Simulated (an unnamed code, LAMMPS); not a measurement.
# A ladder of settings on amorphous Hg33S25Se8 (66 atoms), part 2 of 2

Aim: see how far forces, energy and pressure of amorphous Hg33S25Se8 (66 atoms) move when the settings change, and what each change costs. A setting counts as converged where the r.m.s. difference of forces stays under 1 % of the r.m.s. force.

unnamed code; Kohn-Sham DFT, PBE, PAW (set soft_2, large core), plane waves.

The cell: 33 Hg, 25 S and 8 Se. The quench rate of 30 K/ps is orders of magnitude faster than experiment. The network of bonds at the start is that of the classical potential that made the cell. Sampling is at Γ alone, for a cell whose shortest periodic width is 12 Å. Spin–orbit coupling is left out.

So far. Step 8 (Support functions medium): Forces differ from the reference by 0.84 meV/Å r.m.s., 0.24 % of their size, well within a tolerance of 1 %; the energy by -1.4 meV/atom. It took 2.7 min and 22 cycles; the reference's time can't be set against it, since the two runs asked for unlike analyses. Step 9 (Another setting: basis.ecutwfc = "400 eV"): Forces differ from the reference by 0.11 meV/Å r.m.s., 0.033 % of their size, well within a tolerance of 1 %; the energy by +0.37 meV/atom.

**11. The reference in detail (continued)**

Valence density in the ac plane at fractional y = 0.059, with atoms of Hg and S and Se within 0.2 Å of it. It is the smooth field of the valence electrons, not physical close to the nuclei.

Ten even steps from '0' (0.0 e/Å³) to '9' (3.8 e/Å³), each cell a mean:
```
0000000011100000000011000000000000
0000000001000000000122210000000000
0000000111100000000121221012442100
0000000122100000000122221127997200
0000000111100134421111110027997200
0133210000001389951000000012442100
1489831000000389951000000000000000
1599941000000134420000000000000000
0256410000000000000000000000000000
0001000000000000000000000000000000
0000000000000000000001100000000000
0000000000000000000257520011221000
0000000000000000001599951112112100
0000000000000000000379841012222100
0000000000000000000123210001111000
0000000001355310000000000000000000
0000000002799720000000000000000000
0011111002699620000000000111100000
0111011100233100000000001222210000
0011111000000000000000001222210000
0011111000000111100010000111100000
0000000000000122111232100000000000
0000000011100111111232100000000000
0000000012100000000111000000000000
```
Columns run along a (12.0 Å), rows up along c (12.0 Å). Atoms in or near the plane, at fractional coordinates: Hg at (0.09, 0.69), Hg at (0.45, 0.74), Hg at (0.84, 0.83), Hg at (0.63, 0.46), Hg at (0.34, 0.29), S at (0.84, 0.46), Se at (0.12, 0.20).

Mean intrinsic-atomic-orbital charges: Hg +0.89, S -0.88, Se -0.93 e. Within 0.4 eV of the Fermi level the largest share is S p (62 % of the projected weight).

**12. Distances and neighbours**

Bonds and neighbours are counted at the geometry of the runs.

Density 7.67 g/cm³, 26.41 Å³ an atom.

Pair distribution functions g(r), in bins of 0.2 Å:

| r (Å) | total | Hg-Hg | Hg-S | Hg-Se | S-S | S-Se | Se-Se |
| --- | --- | --- | --- | --- | --- | --- | --- |
| 2.50 | 1.16 | 0.00 | 3.06 | 0.00 | 0.00 | 0.00 | 0.00 |
| 2.70 | 3.07 | 0.00 | 6.04 | 6.38 | 0.00 | 0.00 | 0.00 |
| 2.90 | 0.96 | 0.00 | 0.92 | 3.83 | 1.01 | 0.00 | 0.00 |
| 3.10 | 1.03 | 0.13 | 0.71 | 1.93 | 3.24 | 0.00 | 2.15 |
| 3.30 | 0.79 | 1.03 | 0.63 | 0.99 | 0.82 | 0.00 | 4.11 |
| 3.50 | 0.79 | 2.10 | 0.00 | 0.00 | 1.45 | 0.29 | 1.70 |
| 3.70 | 0.60 | 0.84 | 0.54 | 0.00 | 0.83 | 0.50 | 1.65 |
| 3.90 | 0.90 | 2.10 | 0.55 | 0.34 | 0.28 | 0.93 | 0.00 |
| 4.10 | 1.35 | 2.06 | 0.85 | 0.46 | 1.86 | 2.06 | 0.00 |
| 4.30 | 1.29 | 1.67 | 0.86 | 0.43 | 2.04 | 2.06 | 1.13 |
| 4.50 | 1.11 | 1.32 | 0.92 | 0.77 | 1.20 | 1.69 | 1.06 |
| 4.70 | 1.39 | 1.09 | 1.33 | 0.72 | 1.71 | 2.37 | 3.91 |
| 4.90 | 0.86 | 0.70 | 0.80 | 1.20 | 1.02 | 0.88 | 0.88 |
| 5.10 | 0.75 | 0.59 | 0.97 | 0.81 | 0.34 | 0.92 | 0.00 |
| 5.30 | 0.90 | 0.72 | 1.25 | 0.84 | 0.55 | 0.50 | 1.54 |
| 5.50 | 0.94 | 0.76 | 1.05 | 1.39 | 0.81 | 0.69 | 0.00 |
| 5.70 | 0.96 | 0.94 | 0.86 | 1.38 | 0.96 | 0.86 | 0.66 |
| 5.90 | 0.89 | 0.66 | 1.01 | 1.12 | 0.76 | 0.90 | 0.61 |

Bonds by pair of elements; cutoffs follow the first minimum of g(r), held within bounds set by covalent radii, and pairs that aren't listed don't count as bonded:

| pair A-B | cutoff (Å) | bonds | mean length (Å) | spread (Å) | shortest (Å) | B about A | A about B |
| --- | --- | --- | --- | --- | --- | --- | --- |
| Hg-S | 3.15 | 92 | 2.70 | 0.134 | 2.54 | 2.79 | 3.68 |
| Hg-Se | 3.35 | 41 | 2.88 | 0.186 | 2.67 | 1.24 | 5.12 |

The cutoff for Hg-S falls short of the minimum of g(r), so counts run low and odd coordinations can be artefacts.

How many atoms have how many bonded neighbours:

| element | mean | 2 | 3 | 4 | 5 | 6 |
| --- | --- | --- | --- | --- | --- | --- |
| Hg | 4.03 | 1 | 5 | 19 | 8 | 0 |
| S | 3.68 | 3 | 7 | 10 | 5 | 0 |
| Se | 5.12 | 0 | 0 | 1 | 5 | 2 |

Rings of the network by King's shortest-path rule, up to 12 atoms, one path for each pair of neighbours; H, halogens, alkali and alkaline-earth atoms are left out, and the last column divides by all other atoms, bonded or not:

| ring size (atoms) | rings | per network atom |
| --- | --- | --- |
| 4 | 32 | 0.485 |
| 6 | 91 | 1.38 |
| 8 | 50 | 0.758 |
| 10 | 11 | 0.167 |

For some of the pairs, g(r) has its first main peak near 2.6 Å (Hg-S), 2.8 Å (Hg-Se) and 3.1 Å (S-S). Rings of 6 atoms are the most common (49 % of those counted); sizes run from 4 to 10.

The surroundings of S43, which bears the longest force, nearest first, numbered as they follow in the input and with coordinates relative to it.

| atom | x | y | z | distance (Å) | bonds | intrinsic-atomic-orbital charge (e) | Fx | Fy | Fz (eV/Å) |
| --- | --- | --- | --- | --- | --- | --- | --- | --- | --- |
| S43 | 0.00 | 0.00 | 0.00 | 0.00 | 2 | -0.53 | -0.18 | -0.76 | -1.00 |
| Hg32 | -0.99 | -2.60 | 0.03 | 2.78 | 5 | 0.97 | -0.57 | 0.73 | -0.03 |
| Hg23 | 1.25 | -0.72 | -2.41 | 2.81 | 4 | 0.67 | -0.37 | 0.01 | 0.41 |
| S46 | 1.69 | -0.82 | 2.38 | 3.04 | 2 | -0.72 | -0.33 | 0.72 | -0.28 |
| S58 | -1.88 | 0.09 | -2.41 | 3.06 | 2 | -0.66 | 0.32 | 0.76 | 0.40 |
| S52 | -1.91 | 2.04 | 1.41 | 3.13 | 4 | -0.88 | -0.63 | 0.10 | 0.42 |
| S49 | 1.08 | 3.01 | 0.02 | 3.20 | 3 | -0.78 | 0.03 | -0.19 | -0.32 |
| Hg7 | -1.16 | 2.63 | -1.50 | 3.24 | 5 | 1.05 | 0.62 | -0.42 | 0.27 |
| S37 | -1.35 | -1.83 | 2.59 | 3.44 | 3 | -0.83 | 0.51 | -0.39 | 0.19 |
| Hg21 | 3.20 | 1.62 | -0.87 | 3.69 | 3 | 0.85 | -0.98 | -0.10 | 0.37 |

The column of bonds counts only the pairs Hg-S within 3.15 Å, Hg-Se within 3.35 Å; other neighbours, such as metal atoms beside each other in a compound, aren't counted, and periodic images can show an atom twice.

**13. Summary of results**

| Item | Value |
| --- | --- |
| free energy per atom | -6158.3976 eV/atom |
| pressure | 0.1203 GPa |
| r.m.s. force component | 0.346 eV/Å |
| wall time of the 5 DFT runs | 4.1 min |

No finished run tests a higher cutoff or a denser k-mesh on its own, so convergence there is open, and in a cell without a clear gap sampling can be the largest error. Of the numerical variants, basis.ecutwfc = "400 eV" (0.033 %) and support functions medium (0.24 %) stay within 1 % of the reference. Among the changes of functional, dispersion, potentials or spin set against this reference, functional RPBE moves the forces most, by 23 meV/Å r.m.s. (6.5 %). At 66 atoms the run with support functions medium takes roughly 7.3 times the time of plane waves (whose run also made extra analyses, so the like-for-like ratio is larger), in 22 SCF cycles against 15. Differences between support functions and plane waves include what basis error the plane-wave run still has.

Counting bands leaves a spacing of only 0.031 eV (at Γ alone), which the smearing bridges: 2 levels are partly filled by over 2 %, so a gap, if any, is small at this level.

Caveats: The geometry was minimised with a classical potential after classical dynamics and isn't relaxed at this level: its force components are 0.35 eV/Å r.m.s.

Measured cost of this study's runs, whether or not they are used above (Hg33Se8S25, 66 atoms), on shared hosts:

| program | run | level | k-mesh | cutoff | hardware | wall time |
| --- | --- | --- | --- | --- | --- | --- |
| unnamed code | SCF and DOS | PBE | 1×1×1 | 420 eV | 4 threads of Intel Xeon Platinum 8488C (Sapphire Rapids) | 22 s |
| unnamed code | SCF and DOS | RPBE | 1×1×1 | 420 eV | 4 threads of Intel Xeon Platinum 8488C (Sapphire Rapids) | 22 s |
| unnamed code | SCF and DOS | revPBE | 1×1×1 | 420 eV | 4 threads of Intel Xeon Platinum 8488C (Sapphire Rapids) | 22 s |
| unnamed code | SCF and DOS | PBE, medium-accuracy support functions | 1×1×1 | 420 eV | 4 threads of Intel Xeon Platinum 8488C (Sapphire Rapids) | 2.7 min |
| unnamed code | SCF and DOS | PBE | 1×1×1 | 400 eV | 4 threads of Intel Xeon Platinum 8488C (Sapphire Rapids) | 18 s |

[Logs are printed without paths, hosts, clocks, repeated set-up lines and the standing remarks that a program may print on its own settings, such as how far it seeks lower states.]

[Hosts, paths, dates, database ids (printed as entryN), source tags and the programs' standing remarks are cut or masked in the printed files.]
